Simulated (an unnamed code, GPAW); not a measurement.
## CN/Mo(110) in an electric field

Aim: the dipole that a field along the normal induces in CN/Mo(110).

Method: unnamed-code plane waves; slab in vacuum with a dipole correction, relaxation; PAW set soft_1, in the first sound run; inputs show where later runs differ, in GPAW 26.7.0 and the unnamed code.

## Step 1: Set-up

The cell holds 20 atoms: 16 Mo, 2 C and 2 N. Cell: a = 5.456 Å, b = 5.456 Å, c = 25.538 Å, α = 90.0°, β = 90.0°, γ = 70.5°. Vacuum lies along c.

## Step 2: Relaxing the atoms

Forces are removed first; all later runs use this geometry. The lowest 8 atoms are held at bulk positions and keep their forces.

File input.yaml:

```yaml
crystal:
  lattice:
    - [4.4547727215, -3.15, 0.0]
    - [4.4547727215, 3.15, 0.0]
    - [0.0, 0.0, 25.5382781114]
  atoms:
    - { symbol: Mo, position: [0.0, 0.0, 0.313255262] }
    - { symbol: Mo, position: [0.25, 0.25, 0.4004728242] }
    - { symbol: Mo, position: [0.0, 0.0, 0.4876903865] }
    - { symbol: Mo, position: [0.25, 0.25, 0.5749079487] }
    - { symbol: Mo, position: [0.0, 0.5, 0.313255262] }
    - { symbol: Mo, position: [0.25, 0.75, 0.4004728242] }
    - { symbol: Mo, position: [0.0, 0.5, 0.4876903865] }
    - { symbol: Mo, position: [0.25, 0.75, 0.5749079487] }
    - { symbol: Mo, position: [0.5, 0.0, 0.313255262] }
    - { symbol: Mo, position: [0.75, 0.25, 0.4004728242] }
    - { symbol: Mo, position: [0.5, 0.0, 0.4876903865] }
    - { symbol: Mo, position: [0.75, 0.25, 0.5749079487] }
    - { symbol: Mo, position: [0.5, 0.5, 0.313255262] }
    - { symbol: Mo, position: [0.75, 0.75, 0.4004728242] }
    - { symbol: Mo, position: [0.5, 0.5, 0.4876903865] }
    - { symbol: Mo, position: [0.75, 0.75, 0.5749079487] }
    - { symbol: C, position: [0.0, 0.0, 0.6405395869] }
    - { symbol: C, position: [0.5, 0.5, 0.6405395869] }
    - { symbol: "N", position: [0.0, 0.0, 0.686744738] }
    - { symbol: "N", position: [0.5, 0.5, 0.686744738] }
kpoints:
  mp_grid: { grid: [6, 6, 1] }
hamiltonian:
  xc: pbe
  pseudopotentials: { kind: paw, paw: { folder: soft_1 } }
scf:
  occupations: { method: fermi_dirac, width: 0.1 }
efield:
  axis: 3
  dipole_correction: true
  ramp_width: 0.05
relax:
  f_tol: 0.02
  max_steps: 60
  constraints: [{ sites: [0, 1, 4, 5, 8, 9, 12, 13] }]
output:
  write_potential: true
  write_density: true
  volumetric_format: npy
```

The run is started by

```sh
$ dft run input.yaml --threads 4 --pin off --max-ram 8192MiB --backend cpu --events-out ev --progress --plain --runs-dir out
```

Numbers of over 12 decimals in the logs are rounded to 6 here.

What it wrote:

```text
Engine: dft, aarch64-unknown-linux-gnu
Pseudopotentials: kind: paw
Pseudopotential: Mo, paw, valence charge 14, recommended cutoff 420 eV (normal), soft_1/Mo.paw
Pseudopotential: C, paw, valence charge 4, recommended cutoff 420 eV (normal), soft_1/C.paw
Pseudopotential: N, paw, valence charge 5, recommended cutoff 420 eV (normal), soft_1/N.paw
Functional definition: PBE
  parameter kappa = 0.804
  parameter beta = 0.066725
  exchange = pbe_x(kappa = kappa, mu = beta*pi^2/3)
  correlation = pbe_c(beta = beta)
Crystal: 20 atoms, lattice volume = 716.734 Å³
Basis set: ecut = 420 eV, 14005 PW (Γ), exchange–correlation on 80×80×360 points (8 copies of the dense FFT grid, shifted against one another)
Bands: 146, of which v1, the nominal top of the filled ones, is band 121 counted from 1 (120 counted from 0)
Symmetry: 8 space group operations
Space group: Pmm2 (ITA 25), of the structure as read, at distance tolerance 8.9e-5 Å
k-points: 13 of 36
Non-local potential: Mo, projectors of the file, l = 0: 3, l = 1: 2, l = 2: 2, l = 3: 1
Non-local potential: C, projectors of the file, l = 0: 2, l = 1: 2, l = 2: 1
Non-local potential: N, projectors of the file, l = 0: 2, l = 1: 2, l = 2: 1
PAW form: soft (Blöchl's): semilocal exchange-correlation on the pseudo side does not see the compensation charge
PAW one-centre angular grid: Mo, 590 points (default); XC on 64 Gauss nodes
PAW one-centre angular grid: C, 110 points (default); XC on 64 Gauss nodes
PAW one-centre angular grid: N, 110 points (default); XC on 64 Gauss nodes
Initial density: superposition of atomic densities (neutral atoms: chi_scale 0, normalization atom)
Initial wavefunctions: pseudopotential atomic-orbital guess
Functional: x = pbe(κ = 0.804, μ = 0.219515), c = pbe(β = 0.066725)
SCF iter   1: F=—  HF=-80572.815374 eV  |F-HF|=—  |Δ(HF+E_count)|=         —  Δρ=7.88e-2  dr2=1.11e2  ethr=3.10e-3  p=0.000 e·Å  D=3.28e-8 V/Å  ΔV_dip=-0.00 eV  dr2_dipole=3.96e1  V_vac-E_F(+/−)=6.34/6.34 eV  ⟨swp⟩=7.9  Hψ=8934  notcnv=0
efield: sawtooth ramp at fractional position 0.9750 (placed from the atoms, in the widest stretch of the axis that holds none; the zero of the levels goes with the place), width 0.0500; the density the first Hamiltonian is built on has a dipole p = 0.000 e·Å; the dipole correction subtracts the counter field D = 3.28e-8 V/Å, which shifts the + side's vacuum level by -0.00 eV against the − side's; the planar-averaged density in the ramp window peaks in size at 1.4e-6 e/Å³
preconditioner: auto → LDOS  [metal: Δε(μ)=0.036 eV  Ē_g=4.903 eV  σ=0.100 eV  W_gap=0.09  n_scr=126 (ndim 8)  ℏωp=14.5 eV  f_vac=0.524  D(μ)=14.07/eV (n_scr^D=80)  β→1.0]
SCF iter   2: F=—  HF=-80561.190858 eV  |F-HF|=—  |Δ(HF+E_count)|=    1.16e1  Δρ=4.63e-2  dr2=4.62e1  ethr=3.10e-3  p=-0.266 e·Å  D=-6.72e-2 V/Å  ΔV_dip=1.72 eV  dr2_dipole=7.96e-1  V_vac-E_F(+/−)=5.97/4.25 eV  ⟨swp⟩=4.0  Hψ=5315  notcnv=0
SCF iter   3: F=—  HF=-80556.268189 eV  |F-HF|=—  |Δ(HF+E_count)|=    4.92e0  Δρ=1.27e-2  dr2=2.62e0  ethr=3.10e-3  p=-0.283 e·Å  D=-7.14e-2 V/Å  ΔV_dip=1.82 eV  dr2_dipole=3.20e-1  V_vac-E_F(+/−)=6.75/4.93 eV  ⟨swp⟩=3.7  Hψ=4478  notcnv=0
SCF iter   4: F=—  HF=-80555.905105 eV  |F-HF|=—  |Δ(HF+E_count)|=   3.63e-1  Δρ=5.55e-3  dr2=7.24e-1  ethr=1.08e-3  p=-0.395 e·Å  D=-9.96e-2 V/Å  ΔV_dip=2.54 eV  dr2_dipole=1.08e-2  V_vac-E_F(+/−)=7.22/4.68 eV  ⟨swp⟩=3.8  Hψ=4321  notcnv=0
SCF iter   5: F=—  HF=-80555.825201 eV  |F-HF|=—  |Δ(HF+E_count)|=   7.99e-2  Δρ=2.59e-3  dr2=1.40e-1  ethr=2.99e-4  p=-0.405 e·Å  D=-1.02e-1 V/Å  ΔV_dip=2.61 eV  dr2_dipole=1.89e-3  V_vac-E_F(+/−)=7.28/4.67 eV  ⟨swp⟩=2.3  Hψ=3180  notcnv=0
SCF iter   6: F=—  HF=-80555.821190 eV  |F-HF|=—  |Δ(HF+E_count)|=   4.01e-3  Δρ=5.92e-4  dr2=4.13e-3  ethr=5.80e-5  p=-0.423 e·Å  D=-1.07e-1 V/Å  ΔV_dip=2.73 eV  dr2_dipole=7.20e-4  V_vac-E_F(+/−)=7.37/4.65 eV  ⟨swp⟩=2.0  Hψ=2654  notcnv=0
SCF iter   7: F=—  HF=-80555.821943 eV  |F-HF|=—  |Δ(HF+E_count)|=   7.53e-4  Δρ=2.88e-4  dr2=7.41e-4  ethr=1.71e-6  p=-0.426 e·Å  D=-1.08e-1 V/Å  ΔV_dip=2.75 eV  dr2_dipole=1.05e-4  V_vac-E_F(+/−)=7.38/4.64 eV  ⟨swp⟩=2.9  Hψ=3496  notcnv=0
SCF iter   8: F=—  HF=-80555.822107 eV  |F-HF|=—  |Δ(HF+E_count)|=   1.64e-4  Δρ=1.13e-4  dr2=1.30e-4  ethr=3.06e-7  p=-0.428 e·Å  D=-1.08e-1 V/Å  ΔV_dip=2.76 eV  dr2_dipole=5.20e-7  V_vac-E_F(+/−)=7.39/4.64 eV  ⟨swp⟩=2.5  Hψ=2816  notcnv=0
SCF iter   9: F=-80555.822128 eV  HF=-80555.822122 eV  |F-HF|=6.43e-6  |Δ(HF+E_count)|=   1.48e-5  Δρ=3.06e-5  dr2=6.39e-6  ethr=4.13e-9  p=-0.428 e·Å  D=-1.08e-1 V/Å  ΔV_dip=2.76 eV  dr2_dipole=7.83e-7  V_vac-E_F(+/−)=7.39/4.63 eV  ⟨swp⟩=12.4  Hψ=19648  notcnv=0
SCF 1 converged in 9 iterations: F = -80555.822128 eV  dr2 = 6.39e-6
  greatest PAW one-centre occupation: 0.999 electrons in one spin orbital (limit 2), on the Mo atom at site 9 (counted from 0), in its partial waves of l = 0
relax step   1: F+E_penalty+E_count = -80555.82212795 eV  Δ(F+E_penalty+E_count) = +0.000e0 eV  max|allowed force component| = 1.575e0 eV/Å  Δτ_max = 0.0000 Å  (9 SCF iters, dr2 threshold 1.00e-5 eV, accepted)
Initial density: handed on by an earlier stage of this run
Initial wavefunctions: those handed on with the density
iter 1 solved again at ethr=1.64e-3 eV; its pass at ethr=3.10e-3 eV (dr2=3.97e0 eV) is discarded
SCF iter   1: F=—  HF=-80556.398953 eV  |F-HF|=—  |Δ(HF+E_count)|=         —  Δρ=2.63e-2  dr2=4.02e0  ethr=1.64e-3  p=-0.428 e·Å  D=-1.08e-1 V/Å  ΔV_dip=2.76 eV  dr2_dipole=7.78e-2  V_vac-E_F(+/−)=7.40/4.65 eV  ⟨swp⟩=1.0  Hψ=7761  notcnv=0
efield: sawtooth ramp at fractional position 0.9750 (handed on by an earlier solve), width 0.0500; the density the first Hamiltonian is built on has a dipole p = -0.428 e·Å; the dipole correction subtracts the counter field D = -1.08e-1 V/Å, which shifts the + side's vacuum level by +2.76 eV against the − side's; the planar-averaged density in the ramp window peaks in size at 6.2e-7 e/Å³
preconditioner: auto → LDOS  [metal: Δε(μ)=0.057 eV  Ē_g=4.721 eV  σ=0.100 eV  W_gap=0.14  n_scr=126 (ndim 8)  ℏωp=14.8 eV  f_vac=0.540  D(μ)=15.41/eV (n_scr^D=90)  β→1.0]
SCF iter   2: F=—  HF=-80556.248907 eV  |F-HF|=—  |Δ(HF+E_count)|=   1.50e-1  Δρ=1.27e-2  dr2=1.51e0  ethr=1.64e-3  p=-0.384 e·Å  D=-9.70e-2 V/Å  ΔV_dip=2.48 eV  dr2_dipole=1.77e-2  V_vac-E_F(+/−)=7.10/4.62 eV  ⟨swp⟩=3.0  Hψ=3657  notcnv=0
[...]
SCF iter   1: F=—  HF=-80556.027412 eV  |F-HF|=—  |Δ(HF+E_count)|=         —  Δρ=5.56e-4  dr2=1.51e-3  ethr=6.18e-6  p=-0.386 e·Å  D=-9.75e-2 V/Å  ΔV_dip=2.49 eV  dr2_dipole=1.57e-4  V_vac-E_F(+/−)=7.12/4.63 eV  ⟨swp⟩=2.1  Hψ=3034  notcnv=0
efield: sawtooth ramp at fractional position 0.9750 (handed on by an earlier solve), width 0.0500; the density the first Hamiltonian is built on has a dipole p = -0.386 e·Å; the dipole correction subtracts the counter field D = -9.75e-2 V/Å, which shifts the + side's vacuum level by +2.49 eV against the − side's; the planar-averaged density in the ramp window peaks in size at 1.8e-6 e/Å³
preconditioner: auto → LDOS  [metal: Δε(μ)=0.011 eV  Ē_g=4.732 eV  σ=0.100 eV  W_gap=0.03  n_scr=126 (ndim 8)  ℏωp=14.8 eV  f_vac=0.540  D(μ)=14.73/eV (n_scr^D=88)  β→1.0]
SCF iter   2: F=—  HF=-80556.027316 eV  |F-HF|=—  |Δ(HF+E_count)|=   9.59e-5  Δρ=2.66e-4  dr2=7.23e-4  ethr=6.23e-7  p=-0.385 e·Å  D=-9.73e-2 V/Å  ΔV_dip=2.49 eV  dr2_dipole=3.19e-5  V_vac-E_F(+/−)=7.12/4.63 eV  ⟨swp⟩=3.0  Hψ=3070  notcnv=0
SCF iter   3: F=—  HF=-80556.027213 eV  |F-HF|=—  |Δ(HF+E_count)|=   1.03e-4  Δρ=1.14e-4  dr2=1.41e-4  ethr=2.99e-7  p=-0.386 e·Å  D=-9.74e-2 V/Å  ΔV_dip=2.49 eV  dr2_dipole=2.24e-6  V_vac-E_F(+/−)=7.12/4.63 eV  ⟨swp⟩=3.0  Hψ=2990  notcnv=0
SCF iter   4: F=—  HF=-80556.027202 eV  |F-HF|=—  |Δ(HF+E_count)|=   1.15e-5  Δρ=2.93e-5  dr2=1.30e-5  ethr=5.83e-8  p=-0.386 e·Å  D=-9.74e-2 V/Å  ΔV_dip=2.49 eV  dr2_dipole=3.94e-7  V_vac-E_F(+/−)=7.12/4.63 eV  ⟨swp⟩=2.7  Hψ=2897  notcnv=0
SCF iter   5: F=—  HF=-80556.027436 eV  |F-HF|=—  |Δ(HF+E_count)|=   2.35e-4  Δρ=1.28e-5  dr2=2.25e-6  ethr=5.36e-9  p=-0.386 e·Å  D=-9.73e-2 V/Å  ΔV_dip=2.49 eV  dr2_dipole=6.65e-8  V_vac-E_F(+/−)=7.12/4.63 eV  ⟨swp⟩=2.3  Hψ=2765  notcnv=0
SCF iter   6: F=—  HF=-80556.027437 eV  |F-HF|=—  |Δ(HF+E_count)|=   9.69e-7  Δρ=4.92e-6  dr2=3.58e-7  ethr=9.30e-10  p=-0.386 e·Å  D=-9.73e-2 V/Å  ΔV_dip=2.49 eV  dr2_dipole=7.30e-10  V_vac-E_F(+/−)=7.12/4.63 eV  ⟨swp⟩=3.1  Hψ=3482  notcnv=0
SCF iter   7: F=-80556.027438 eV  HF=-80556.027438 eV  |F-HF|=1.95e-8  |Δ(HF+E_count)|=   2.44e-7  Δρ=9.09e-7  dr2=1.01e-8  ethr=4.13e-11  p=-0.386 e·Å  D=-9.73e-2 V/Å  ΔV_dip=2.49 eV  dr2_dipole=2.57e-12  V_vac-E_F(+/−)=7.12/4.63 eV  ⟨swp⟩=11.0  Hψ=14900  notcnv=0
SCF 5 converged in 7 iterations: F = -80556.027438 eV  dr2 = 1.01e-8
relax step   5: F+E_penalty+E_count = -80556.02743768 eV  Δ(F+E_penalty+E_count) = -2.079e-4 eV  max|allowed force component| = 1.106e-2 eV/Å  Δτ_max = 0.0045 Å  (7 SCF iters, accepted)
NSCF: frozen V_eff on 13 k-points
the search or the solves at the SCF's close seem to have found levels that the self-consistency loop had missed (the run counts 1). By its estimate they hold 1.02e-10 electrons. The energies and the density leave them out; if the run goes on with those levels, later outputs use occupations computed again with them
WARN: The output density's exchange-correlation potential varies sharply where the density is thin. Do not read a vacuum level from v_tot or v_xc, or from such a field of the output density. On a cell that repeats whose density bears no net charge and no dipole along the vacuum's axis use v_es (v_loc + v_h of the components); under efield.dipole_correction with no amplitude use v_es + v_field, which holds any externa [...]
SCF converged after 7 iterations
Free energy (F): -80556.027438 eV
Harris-Foulkes:  -80556.027438 eV  (|F-HF|=1.95e-8)
Internal energy: -80555.532650 eV  (E = F + TS)
E sigma→0 (E₀):  -80555.780044 eV
Entropy (-TS):   -0.494787 eV (-24.739 meV/atom)
Fermi energy:    4.190807 eV
Dipole field:    D = -0.097340 V/Å  (p = -0.385555 e·Å, saw-weighted, corrected)
Work function:   Φ+ = 7.1163 eV   Φ− = 4.6304 eV
Levels:          The Fermi level and band energies are counted from a zero that moves with the ramp; work functions are not
--- Per-component energies (eV) ---
  E_band       = -4724.408679
  E_kinetic    = 7153.243918
  E_local      = -320468.986934  (includes V_loc(G=0)·N_el)
  E_nonlocal   = 2501.157621
  E_hartree    = 156242.088700
  E_xc         = -3014.696835
  E_vxc        = -3757.197527  (∫ρ·V_xc dr)
  E_paw        = -51845.537594  (= ΣΔE_a)
  E_vpaw       = -2612.847439  (= ΣTr[D̂ρ^β])
  E_aug_tail   = 0.002455  (compensation charges beyond the density's cutoff)
  E_efield     = 0.018765  (sawtooth field / dipole correction)
  E_vefield    = -23.929992  (∫n·V_field dr)
  E_ewald      = 128877.177254
  E_smearing   = -0.494787  (= −TS)
  E_closure    = -0.000000  (closes the sum)
  Σ components = -80556.027438   (vs F -80556.027438, Δ=0.00e0)
--- Forces (eV/Å), atoms counted from 1 ---
  atom   1  Mo    -0.00000000     0.00000000     0.45718425
  atom   2  Mo     0.00000000    -0.00000000    -0.65068859
  atom   3  Mo     0.00000000     0.00000000     0.00889534
  atom   4  Mo     0.00000000     0.00000000     0.00927285
  atom   5  Mo     0.00000000     0.00000000     0.55942013
  atom   6  Mo     0.00000000    -0.00000000    -0.36163367
  atom   7  Mo    -0.00000000    -0.00000000    -0.01105714
  atom   8  Mo    -0.00000000    -0.00000000    -0.01042826
  atom   9  Mo     0.00000000     0.00000000     0.55942013
  atom  10  Mo     0.00000000    -0.00000000    -0.36163367
  atom  11  Mo    -0.00000000    -0.00000000    -0.01105714
  atom  12  Mo     0.00000000    -0.00000000    -0.01042826
  atom  13  Mo     0.00000000     0.00000000     0.45718425
  atom  14  Mo     0.00000000    -0.00000000    -0.65068859
  atom  15  Mo     0.00000000     0.00000000     0.00889534
  atom  16  Mo    -0.00000000     0.00000000     0.00927285
  atom  17  C     -0.00000000    -0.00000000    -0.00034266
  atom  18  C     -0.00000000    -0.00000000    -0.00034266
  atom  19  N     -0.00000000    -0.00000000    -0.00063484
  atom  20  N      0.00000000    -0.00000000    -0.00063484
  max |Σ_I F_I| component: 2.52e-5 eV/Å
--- Band table (eV; the first three rows and the last of 13) ---
  k-point 0: bands = [... 117 lower, 4.5667, 4.7640, 4.8003, 5.0286, 5.0667, 5.1776, 5.1928, 5.3359, ... 21 higher]
  k-point 1: bands = [... 117 lower, 4.4290, 4.5031, 4.6823, 4.6853, 4.8464, 4.9966, 5.0455, 5.1552, ... 21 higher]
  k-point 2: bands = [... 117 lower, 3.7621, 3.8286, 3.9749, 4.2269, 4.3804, 4.6315, 4.6637, 4.8173, ... 21 higher]
  k-point 12: bands = [... 117 lower, 3.3936, 3.4009, 3.4482, 3.4755, 3.5205, 3.5328, 3.8076, 3.9603, ... 21 higher]
--- Relaxed structure (5 steps of the walk, 5 accepted, 0 SCFs on fresh bases) ---
  F+E_penalty+E_count = -80556.02743768 eV   max|allowed force component| = 1.106e-2 eV/Å
  atoms:
    - { symbol: Mo, position: [0.0, 0.0, 0.313255262] }
    - { symbol: Mo, position: [0.25, 0.25, 0.400473] }
    - { symbol: Mo, position: [2.5279495806703715e-19, -2.5279495806703715e-19, 0.486567] }
    - { symbol: Mo, position: [0.25, 0.25, 0.576457] }
    - { symbol: Mo, position: [2.7755575615628914e-17, 0.5, 0.313255262] }
    - { symbol: Mo, position: [0.250000, 0.75, 0.400473] }
    - { symbol: Mo, position: [2.7755575615628914e-17, 0.5, 0.490337] }
    - { symbol: Mo, position: [0.250000, 0.75, 0.572103] }
    - { symbol: Mo, position: [0.5, 2.7755575615628914e-17, 0.313255262] }
    - { symbol: Mo, position: [0.75, 0.250000, 0.400473] }
    - { symbol: Mo, position: [0.5, 2.7755575615628914e-17, 0.490337] }
    - { symbol: Mo, position: [0.75, 0.250000, 0.572103] }
    - { symbol: Mo, position: [0.5, 0.5, 0.313255262] }
    - { symbol: Mo, position: [0.750000, 0.750000, 0.400473] }
    - { symbol: Mo, position: [0.5, 0.5, 0.486567] }
    - { symbol: Mo, position: [0.750000, 0.750000, 0.576457] }
    - { symbol: C, position: [1.5106048514749117e-18, -1.5106048514749125e-18, 0.633827] }
    - { symbol: C, position: [0.5, 0.5, 0.633827] }
    - { symbol: N, position: [1.3779424378308291e-18, -1.377942437830828e-18, 0.680621] }
    - { symbol: N, position: [0.5, 0.5, 0.680621] }
```

Wall time 4 min (4 threads of Arm Neoverse V1, shared host); peak memory 2.5 GiB.

Relaxation path:

```
step  energy less that of the first step (eV)  largest force component (eV/Å)
   1                                   0.0000                          1.5748
   2                                  -0.1032                          0.8467
   3                                  -0.2016                          0.1440
   4                                  -0.2051                          0.0322
   5                                  -0.2053                          0.0111
```

Forces are held to the 8 operations that the run works with; a distortion that breaks them can't arise in this run.

The atoms that moved most (Å):

```
atom     dx     dy      dz  length
 C18  0.000  0.000  -0.171   0.171
 C17  0.000  0.000  -0.171   0.171
 N20  0.000  0.000  -0.156   0.156
 N19  0.000  0.000  -0.156   0.156
 Mo8  0.000  0.000  -0.072   0.072
Mo12  0.000  0.000  -0.072   0.072
Mo11  0.000  0.000   0.068   0.068
 Mo7  0.000  0.000   0.068   0.068
```

The relaxed structure:

```
Mo C N
1.0
     4.45477   -3.15000    0.00000
     4.45477    3.15000    0.00000
     0.00000    0.00000   25.53828
Mo C N
16 2 2
Direct
  0.00000 0.00000 0.31326
  0.25000 0.25000 0.40047
  0.00000 0.00000 0.48657
  0.25000 0.25000 0.57646
  0.00000 0.50000 0.31326
  0.25000 0.75000 0.40047
  0.00000 0.50000 0.49034
  0.25000 0.75000 0.57210
  0.50000 0.00000 0.31326
  0.75000 0.25000 0.40047
  0.50000 0.00000 0.49034
  0.75000 0.25000 0.57210
  0.50000 0.50000 0.31326
  0.75000 0.75000 0.40047
  0.50000 0.50000 0.48657
  0.75000 0.75000 0.57646
  0.00000 0.00000 0.63383
  0.50000 0.50000 0.63383
  0.00000 0.00000 0.68062
  0.50000 0.50000 0.68062
```

This step gave:

* free energy: -80556.0274 eV
* smearing term TS: 0.4948 eV
* symmetry operations: 8
* upper work function: 7.116 eV
* lower work function: 4.630 eV
* dipole along the normal: -0.3856 e·Å
* dipole field: -0.09734 V/Å
* vacuum level above: 11.31 eV
* vacuum level below: 8.821 eV

The electrostatic potential energy of an electron (with the applied field's), less the Fermi level, planar mean oscillates, so the rows of the table below give means over windows of 2.27 Å about each position, cut where the curve ends. Its maxima inside the range that stand out by 2 % of the span (Å: eV): 9.1: -2.16, 11.4: -2.18, 13.6: -2.76, 16.9: 1.62, 21.3: 7.12. Its minima: 7.9: -22.5, 10.2: -23.1, 12.5: -23.0, 14.6: -22.7, 17.3: 0.0280.

The electrostatic potential energy of an electron (with the applied field's), less the Fermi level, planar mean by z; means over each step:

```
z (Å)  electrostatic potential energy of an electron (with the applied field's), less the Fermi level, planar mean (eV)
 1.14                                                                                                              4.81
 3.41                                                                                                              4.63
 5.68                                                                                                              3.92
 7.95                                                                                                             -11.9
10.22                                                                                                             -12.4
12.49                                                                                                             -12.5
14.76                                                                                                             -12.7
17.03                                                                                                             0.642
19.30                                                                                                              7.00
21.57                                                                                                              7.12
23.84                                                                                                              7.11
```

The valence density, planar mean oscillates, so the rows of the table below give means over windows of 2.27 Å about each position, cut where the curve ends. Its maxima inside the range that stand out by 2 % of the span (Å: e/Å³): 7.9: 1.62, 10.2: 1.62, 12.5: 1.61, 14.6: 1.61, 17.2: 0.315. Its minima: 9.1: 0.325, 11.4: 0.315, 13.6: 0.346, 16.3: 0.256.

Table of valence density, planar mean by z; means over each step:

```
z (Å)  valence density, planar mean (e/Å³)
 3.41                               1.0e-4
 5.68                               0.0211
 7.95                                0.853
10.22                                0.883
12.49                                0.886
14.76                                0.887
17.03                                0.258
19.30                              0.00896
21.57                               2.3e-6
```

The relaxation lowered the energy of the cell by 0.205 eV.

[end of part 1 of 4]

[Logs are printed without paths, hosts, clocks, repeated set-up lines and the standing remarks that a program may print on its own settings, such as how far it seeks lower states.]

[Hosts, paths, dates, database ids (printed as entryN), source tags and the programs' standing remarks are cut or masked in the printed files.]
